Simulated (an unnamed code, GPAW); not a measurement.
# Cutoff, mesh and smearing for a 10-layer slab of Al(110), part 2 of 3

How do cutoff, mesh, smearing and the dipole layer change the work function of a 10-layer slab of Al(110)?

GPAW 26.7.0 and the unnamed code; unnamed-code plane waves; slab in vacuum with a dipole correction, relaxation (the session's first sound run).

So far, upper work function (eV): step 2 (relaxing the atoms) 4.06.

## 3. The slab's potential

With the geometry fixed, the planar mean of the potential gives the vacuum level on each side.

This step: GPAW, PAW setups; slab in vacuum (GPAW 26.7.0).

run.py

```python
import json
import numpy as np
from ase import Atoms
from gpaw import GPAW, PW

slab = Atoms(
    ['Al', 'Al', 'Al', 'Al', 'Al', 'Al', 'Al', 'Al', 'Al', 'Al'],
    positions=[
        [2.02500, 1.43189, 8.00000],
        [0.00000, 0.00000, 9.43189],
        [2.02500, 1.43189, 10.86378],
        [0.00000, 0.00000, 12.29567],
        [2.02500, 1.43189, 13.72756],
        [0.00000, 0.00000, 15.17517],
        [2.02500, 1.43189, 16.62325],
        [-0.00000, 0.00000, 17.99928],
        [2.02500, 1.43189, 19.46691],
        [-0.00000, 0.00000, 20.78743]],
    cell=[[4.05, 0.0, 0.0], [0.0, 2.86378, 0.0], [0.0, 0.0, 28.88702]],
    pbc=[True, True, False])

slab.calc = GPAW(mode=PW(400), xc='PBE', kpts={'size': (8, 11, 1), 'gamma': True},
                 occupations={'name': 'fermi-dirac', 'width': 0.1}, nbands='140%',
                 convergence={'density': 1e-05}, maxiter=200,
                 poissonsolver={'dipolelayer': 'xy'},
                 symmetry={'tolerance': 1e-3}, txt='slab.txt')
result = {}
energy = slab.get_potential_energy()
fermi = slab.calc.get_fermi_level()
v = slab.calc.get_electrostatic_potential().mean((0, 1)) - fermi
n = slab.calc.get_pseudo_density().mean((0, 1))
L = slab.cell[2, 2]
z = np.arange(len(v)) * L / len(v)
low, high = slab.positions[:, 2].min(), slab.positions[:, 2].max()
below, above = np.interp([low - 5.8, high + 5.8], z, v)
slopes = [np.interp(x, z, np.gradient(v, z)) for x in (low - 5.8, high + 5.8)]
eps = np.array([[slab.calc.get_eigenvalues(k, s) for k in range(len(slab.calc.get_ibz_k_points()))]
                for s in range(slab.calc.get_number_of_spins())]) - fermi
top, bottom = eps[eps < 0].max(), eps[eps > 0].min()
dipole = slab.get_dipole_moment()[2]
print(f'energy {energy:.4f} eV, Fermi level {fermi:.4f} eV, dipole {dipole:.5f} e A')
print(f'potential 5.8 A off the faces, from the Fermi level: lower {below:.4f} eV, upper {above:.4f} eV')
print(f'slope of the potential there: lower {slopes[0]:.5f}, upper {slopes[1]:.5f} eV/A')
print(f'nearest levels on the mesh: {top:.4f} and {bottom:.4f} eV')
print('magnetic moment', round(slab.get_magnetic_moment(), 3))
result.update(energy=energy, fermi=fermi, dipole=dipole, below=below, above=above, slopes=slopes, edges=[top, bottom],
              z=z.tolist(), v=v.tolist(), n=n.tolist(), positions=slab.positions.tolist(),
              forces=slab.get_forces(apply_constraint=False).tolist(), moments=slab.get_magnetic_moments().tolist())
json.dump(result, open('result.json', 'w'))
```

Run with:

```
$ OMP_NUM_THREADS=1 OPENBLAS_NUM_THREADS=1 python run.py
```

Log:

```text
energy -35.9315 eV, Fermi level 1.5167 eV, dipole -0.00028 e A
potential 5.8 A off the faces, from the Fermi level: lower 4.0610 eV, upper 4.0644 eV
slope of the potential there: lower -0.00011, upper 0.00012 eV/A
nearest levels on the mesh: -0.0110 and 0.0066 eV
magnetic moment 0.0
```

Numbers from this step:

```
dipole along the normal                    : -2.83e-4 e·Å
levels nearest the Fermi level on the mesh : -0.01102, 0.006556 eV from the Fermi level
upper work function                        : 4.064 eV
lower work function                        : 4.061 eV
```

The electrostatic potential energy of an electron (without an applied field's), less the Fermi level, planar mean oscillates, so the rows of the table below give means over windows of 1.39 Å about each position, cut where the curve ends. Its maxima inside the range that stand out by 2 % of the span (Å: eV): 8.7: -5.02, 10.2: -5.02, 11.6: -5.01, 13.1: -5.05, 14.4: -4.90, 15.9: -4.91, 17.3: -5.55, 18.7: -4.69, 20.1: -6.09. Its minima: 8.0: -8.92, 9.4: -9.35, 10.9: -9.30, 12.3: -9.37, 13.7: -9.35, 15.2: -9.35, 16.6: -9.40, 18.0: -9.41, 19.5: -9.52, 20.8: -9.16.

The electrostatic potential energy of an electron (without an applied field's), less the Fermi level, planar mean by z; means over each step:

```csv
z (Å),"electrostatic potential energy of an electron (without an applied field's), less the Fermi level, planar mean (eV)"
0.69,4.06
2.08,4.06
3.48,4.06
4.87,4.04
6.26,3.35
7.65,-4.59
9.04,-7.05
10.43,-7.07
11.82,-7.05
13.21,-7.06
14.60,-6.95
15.99,-6.94
17.38,-7.45
18.77,-6.79
20.16,-7.78
21.55,-1.49
22.94,3.79
24.33,4.05
25.72,4.06
27.11,4.06
28.50,4.06
```

The pseudo valence density, planar mean oscillates, so the rows of the table below give means over windows of 1.5 Å about each position, cut where the curve ends. Its maxima inside the range that stand out by 2 % of the span (Å: e/Å³): 7.7: 0.123, 8.8: 0.200, 10.1: 0.201, 11.6: 0.203, 13.1: 0.202, 14.6: 0.199, 15.8: 0.200, 17.3: 0.208, 18.8: 0.200, 20.1: 0.211, 21.2: 0.128. Its minima: 7.9: 0.114, 9.4: 0.148, 10.9: 0.149, 12.2: 0.153, 13.7: 0.147, 15.2: 0.146, 16.7: 0.154, 18.0: 0.150, 19.5: 0.154, 21.0: 0.123.

Pseudo valence density, planar mean against z; means over each step:

```csv
z (Å),"pseudo valence density, planar mean (e/Å³)"
2.25,1.7e-6
3.75,6.1e-5
5.25,0.00227
6.75,0.0510
8.25,0.157
9.75,0.181
11.25,0.181
12.75,0.180
14.25,0.179
15.75,0.179
17.25,0.182
18.75,0.181
20.25,0.174
21.75,0.0731
23.25,0.00453
24.75,1.2e-4
26.25,3.4e-6
```

Force by atom:

```csv
atom,x (eV/Å),y (eV/Å),z (eV/Å),size
Al1,0.000,0.000,0.239,0.239
Al2,0.000,0.000,-0.123,0.123
Al3,0.000,0.000,0.039,0.039
Al4,0.000,0.000,-0.131,0.131
Al5,0.000,0.000,-0.031,0.031
Al6,0.000,0.000,-0.004,0.004
Al7,0.000,0.000,0.002,0.002
Al8,0.000,0.000,-0.003,0.003
Al9,0.000,0.000,0.005,0.005
Al10,0.000,0.000,0.007,0.007
```

The potential is flat to 1.2e-4 eV/Å where it is read, so the vacuum is wide enough. The geometry is the other program's minimum; here the largest force on a free atom is 0.0072 eV/Å.

## 4. Cutoff 200

The cutoff limits how sharply the smooth valence waves can vary, which tells mostly near the atoms.

run.py, as its differences from that of step 3:

```diff
@@ -21,3 +21,3 @@
 
-slab.calc = GPAW(mode=PW(400), xc='PBE', kpts={'size': (8, 11, 1), 'gamma': True},
+slab.calc = GPAW(mode=PW(200), xc='PBE', kpts={'size': (8, 11, 1), 'gamma': True},
                  occupations={'name': 'fermi-dirac', 'width': 0.1}, nbands='140%',
```

Log:

```text
energy -35.8965 eV, Fermi level 1.5175 eV, dipole -0.00026 e A
potential 5.8 A off the faces, from the Fermi level: lower 4.0608 eV, upper 4.0641 eV
slope of the potential there: lower -0.00009, upper 0.00012 eV/A
nearest levels on the mesh: -0.0117 and 0.0068 eV
magnetic moment 0.0
```

The run finished. A setting was moved off its sound value on purpose, so it serves as a test and not as the result.

The fault put into the input: a cutoff under that of the base run: the energy of the cell lies 0.035 eV from the base value (ecut = 200).

Side by side:

```csv
quantity,this run,sound run,difference
upper work function (eV),4.0641,4.0644,-2.6e-4
lower work function (eV),4.0608,4.0610,-2.4e-4
```

## 5. Cutoff 300

The cutoff limits how sharply the smooth valence waves can vary, which tells mostly near the atoms.

run.py, as its differences from that of step 4:

```diff
@@ -21,3 +21,3 @@
 
-slab.calc = GPAW(mode=PW(200), xc='PBE', kpts={'size': (8, 11, 1), 'gamma': True},
+slab.calc = GPAW(mode=PW(300), xc='PBE', kpts={'size': (8, 11, 1), 'gamma': True},
                  occupations={'name': 'fermi-dirac', 'width': 0.1}, nbands='140%',
```

Log:

```text
energy -35.9240 eV, Fermi level 1.5169 eV, dipole -0.00029 e A
potential 5.8 A off the faces, from the Fermi level: lower 4.0610 eV, upper 4.0644 eV
slope of the potential there: lower -0.00011, upper 0.00012 eV/A
nearest levels on the mesh: -0.0111 and 0.0066 eV
magnetic moment 0.0
```

The run finished. A setting was moved off its sound value on purpose, so it serves as a test and not as the result.

The fault put into the input: a cutoff under that of the base run: the energy of the cell lies 0.0076 eV from the base value (ecut = 300).

The two runs compared:

```csv
quantity,this run,sound run,difference
upper work function (eV),4.0644,4.0644,-7.5e-6
lower work function (eV),4.0610,4.0610,-5.1e-6
```

## 6. Cutoff 700: ecut = 700

The cutoff limits how sharply the smooth valence waves can vary, which tells mostly near the atoms.

run.py, as its differences from that of step 5:

```diff
@@ -21,3 +21,3 @@
 
-slab.calc = GPAW(mode=PW(300), xc='PBE', kpts={'size': (8, 11, 1), 'gamma': True},
+slab.calc = GPAW(mode=PW(700), xc='PBE', kpts={'size': (8, 11, 1), 'gamma': True},
                  occupations={'name': 'fermi-dirac', 'width': 0.1}, nbands='140%',
```

Log:

```text
energy -35.9376 eV, Fermi level 1.5165 eV, dipole -0.00029 e A
potential 5.8 A off the faces, from the Fermi level: lower 4.0614 eV, upper 4.0647 eV
slope of the potential there: lower -0.00012, upper 0.00011 eV/A
nearest levels on the mesh: -0.0110 and 0.0065 eV
magnetic moment 0.0
```

Numbers from this step:

```
dipole along the normal                    : -2.85e-4 e·Å
levels nearest the Fermi level on the mesh : -0.01097, 0.006538 eV from the Fermi level
upper work function                        : 4.065 eV
```

The electrostatic potential energy of an electron (without an applied field's), less the Fermi level, planar mean oscillates, so the rows of the table below give means over windows of 1.44 Å about each position, cut where the curve ends. Its maxima inside the range that stand out by 2 % of the span (Å: eV): 8.7: -5.00, 10.1: -5.04, 11.6: -5.01, 13.0: -5.02, 14.4: -4.90, 15.9: -4.88, 17.3: -5.55, 18.7: -4.71, 20.1: -6.09. Its minima: 8.0: -8.92, 9.5: -9.33, 10.9: -9.30, 12.4: -9.28, 13.8: -9.24, 15.2: -9.36, 16.6: -9.44, 18.1: -9.31, 19.5: -9.52, 20.7: -9.13.

The electrostatic potential energy of an electron (without an applied field's), less the Fermi level, planar mean by z; means over each step:

z (Å), electrostatic potential energy of an electron (without an applied field's), less the Fermi level, planar mean (eV) and a bar from the least value:
```
     0.72       4.06 ##############################
     2.16       4.06 ##############################
     3.60       4.06 ##############################
     5.04       4.02 ##############################
     6.48       2.83 ###########################
     7.92      -5.81 ####
     9.36      -7.07 #
    10.80      -7.07 #
    12.24      -7.08 #
    13.68      -7.07 #
    15.12      -7.03 #
    16.56      -7.18 
    18.00      -7.15 
    19.44      -7.29 
    20.88      -6.04 ###
    22.32       2.86 ###########################
    23.76       4.03 ##############################
    25.20       4.06 ##############################
    26.64       4.06 ##############################
    28.08       4.06 ##############################
```

The pseudo valence density, planar mean oscillates, so the rows of the table below give means over windows of 1.44 Å about each position, cut where the curve ends. Its maxima inside the range that stand out by 2 % of the span (Å: e/Å³): 7.7: 0.123, 8.8: 0.200, 10.1: 0.202, 11.6: 0.203, 13.0: 0.202, 14.4: 0.200, 15.9: 0.201, 17.3: 0.208, 18.8: 0.200, 20.1: 0.212, 21.2: 0.128. Its minima: 7.9: 0.115, 9.5: 0.149, 10.9: 0.149, 12.4: 0.150, 13.8: 0.149, 15.2: 0.148, 16.7: 0.154, 18.0: 0.150, 19.4: 0.154, 20.9: 0.121.

Table of pseudo valence density, planar mean by z; means over each step:

z (Å), pseudo valence density, planar mean (e/Å³) and a bar:
```
     2.16      0.000 
     3.60      0.000 
     5.04      0.001 
     6.48      0.032 #####
     7.92      0.136 ######################
     9.36      0.180 #############################
    10.80      0.181 #############################
    12.24      0.181 #############################
    13.68      0.180 #############################
    15.12      0.179 #############################
    16.56      0.183 ##############################
    18.00      0.182 #############################
    19.44      0.186 ##############################
    20.88      0.142 #######################
    22.32      0.032 #####
    23.76      0.001 
    25.20      0.000 
    26.64      0.000
```

Force by atom:

```csv
atom,x (eV/Å),y (eV/Å),z (eV/Å),size
Al1,0.000,0.000,0.240,0.240
Al2,0.000,0.000,-0.123,0.123
Al3,0.000,0.000,0.039,0.039
Al4,0.000,0.000,-0.131,0.131
Al5,0.000,0.000,-0.031,0.031
Al6,0.000,0.000,-0.004,0.004
Al7,0.000,0.000,0.002,0.002
Al8,0.000,0.000,-0.003,0.003
Al9,0.000,0.000,0.005,0.005
Al10,0.000,0.000,0.007,0.007
```

The upper face's work function is 4.065 eV, against 4.064 eV in the first plane-wave PBE run at this geometry.

## 7. K mesh 3×4

The mesh in the plane samples the bands: a metal's Fermi level needs it dense, and band edges must lie on it.

run.py, as its differences from that of step 6:

```diff
@@ -21,3 +21,3 @@
 
-slab.calc = GPAW(mode=PW(700), xc='PBE', kpts={'size': (8, 11, 1), 'gamma': True},
+slab.calc = GPAW(mode=PW(400), xc='PBE', kpts={'size': (3, 4, 1), 'gamma': True},
                  occupations={'name': 'fermi-dirac', 'width': 0.1}, nbands='140%',
```

Log:

```text
energy -35.3185 eV, Fermi level 1.4525 eV, dipole 0.00004 e A
potential 5.8 A off the faces, from the Fermi level: lower 4.0941 eV, upper 4.0925 eV
slope of the potential there: lower -0.00010, upper 0.00011 eV/A
nearest levels on the mesh: -0.0176 and 0.2504 eV
magnetic moment 0.0
```

The run finished with changed settings (kpts = [3, 4]); it serves as a test.

Side by side:

```csv
quantity,this run,sound run,difference
upper work function (eV),4.0925,4.0644,0.0281
lower work function (eV),4.0941,4.0610,0.0331
```

The two runs differ clearly in the lower work function: 4.09 eV against 4.06 eV.

## 8. K mesh 5×7

The mesh in the plane samples the bands: a metal's Fermi level needs it dense, and band edges must lie on it.

run.py, as its differences from that of step 7:

```diff
@@ -21,3 +21,3 @@
 
-slab.calc = GPAW(mode=PW(400), xc='PBE', kpts={'size': (3, 4, 1), 'gamma': True},
+slab.calc = GPAW(mode=PW(400), xc='PBE', kpts={'size': (5, 7, 1), 'gamma': True},
                  occupations={'name': 'fermi-dirac', 'width': 0.1}, nbands='140%',
```

Log:

```text
energy -35.9590 eV, Fermi level 1.4950 eV, dipole -0.00025 e A
potential 5.8 A off the faces, from the Fermi level: lower 4.1088 eV, upper 4.1116 eV
slope of the potential there: lower -0.00009, upper 0.00012 eV/A
nearest levels on the mesh: -0.0234 and 0.0465 eV
magnetic moment 0.0
```

The run finished with changed settings (kpts = [5, 7]); it serves as a test.

Side by side:

```csv
quantity,this run,sound run,difference
upper work function (eV),4.1116,4.0644,0.0472
lower work function (eV),4.1088,4.0610,0.0478
```

The two runs differ clearly in the lower work function: 4.11 eV against 4.06 eV.

## 9. K mesh 12×16: kpts = [12, 16]

The mesh in the plane samples the bands: a metal's Fermi level needs it dense, and band edges must lie on it.

run.py, as its differences from that of step 8:

```diff
@@ -21,3 +21,3 @@
 
-slab.calc = GPAW(mode=PW(400), xc='PBE', kpts={'size': (5, 7, 1), 'gamma': True},
+slab.calc = GPAW(mode=PW(400), xc='PBE', kpts={'size': (12, 16, 1), 'gamma': True},
                  occupations={'name': 'fermi-dirac', 'width': 0.1}, nbands='140%',
```

Log:

```text
energy -35.9190 eV, Fermi level 1.5078 eV, dipole -0.00008 e A
potential 5.8 A off the faces, from the Fermi level: lower 4.0783 eV, upper 4.0785 eV
slope of the potential there: lower -0.00012, upper 0.00012 eV/A
nearest levels on the mesh: -0.0122 and 0.0034 eV
magnetic moment 0.0
```

This step gave:

```yaml
dipole_along_the_normal: -7.75e-5 e·Å
levels_nearest_the_fermi_level_on_the_mesh: -0.01220, 0.003408 eV from the Fermi level
upper_work_function: 4.079 eV
lower_work_function: 4.078 eV
```

The electrostatic potential energy of an electron (without an applied field's), less the Fermi level, planar mean oscillates, so the rows of the table below give means over windows of 1.39 Å about each position, cut where the curve ends. Its maxima inside the range that stand out by 2 % of the span (Å: eV): 8.7: -5.03, 10.2: -5.04, 11.6: -5.02, 13.1: -5.03, 14.4: -4.87, 15.9: -4.89, 17.3: -5.55, 18.7: -4.70, 20.1: -6.09. Its minima: 8.0: -8.93, 9.4: -9.36, 10.9: -9.33, 12.3: -9.37, 13.7: -9.33, 15.2: -9.32, 16.6: -9.38, 18.0: -9.43, 19.5: -9.52, 20.8: -9.17.

Electrostatic potential energy of an electron (without an applied field's), less the Fermi level, planar mean against z; means over each step:

```csv
z (Å),"electrostatic potential energy of an electron (without an applied field's), less the Fermi level, planar mean (eV)"
0.69,4.08
2.08,4.08
3.48,4.08
4.87,4.05
6.26,3.36
7.65,-4.59
9.04,-7.06
10.43,-7.09
11.82,-7.06
13.21,-7.04
14.60,-6.92
15.99,-6.92
17.38,-7.45
18.77,-6.80
20.16,-7.78
21.55,-1.49
22.94,3.80
24.33,4.07
25.72,4.08
27.11,4.08
28.50,4.08
```

The upper face's work function is 4.079 eV, against 4.064 eV in the first plane-wave PBE run at this geometry.

## 10. Scheme Marzari-Vanderbilt, smearing 0.2

Smearing changes the occupations near the Fermi level, and with them the level itself. Smearing helps the SCF of a metal converge, but it blurs occupations at band edges near the Fermi level.

run.py, as its differences from that of step 9:

```diff
@@ -21,4 +21,4 @@
 
-slab.calc = GPAW(mode=PW(400), xc='PBE', kpts={'size': (12, 16, 1), 'gamma': True},
-                 occupations={'name': 'fermi-dirac', 'width': 0.1}, nbands='140%',
+slab.calc = GPAW(mode=PW(400), xc='PBE', kpts={'size': (8, 11, 1), 'gamma': True},
+                 occupations={'name': 'marzari-vanderbilt', 'width': 0.2}, nbands='140%',
                  convergence={'density': 1e-05}, maxiter=200,
```

Log:

```text
energy -35.9283 eV, Fermi level 1.5138 eV, dipole -0.00046 e A
potential 5.8 A off the faces, from the Fermi level: lower 4.0613 eV, upper 4.0675 eV
slope of the potential there: lower -0.00013, upper 0.00012 eV/A
nearest levels on the mesh: -0.0065 and 0.0109 eV
magnetic moment 0.0
```

Numbers from this step:

- dipole along the normal: -4.62e-4 e·Å
- levels nearest the Fermi level on the mesh: -0.006528, 0.01095 eV from the Fermi level
- upper work function: 4.067 eV
- lower work function: 4.061 eV

(Part 2 of 3 ends here.)

[Logs are printed without paths, hosts, clocks, repeated set-up lines and the standing remarks that a program may print on its own settings, such as how far it seeks lower states.]

[Hosts, paths, dates, database ids (printed as entryN), source tags and the programs' standing remarks are cut or masked in the printed files.]
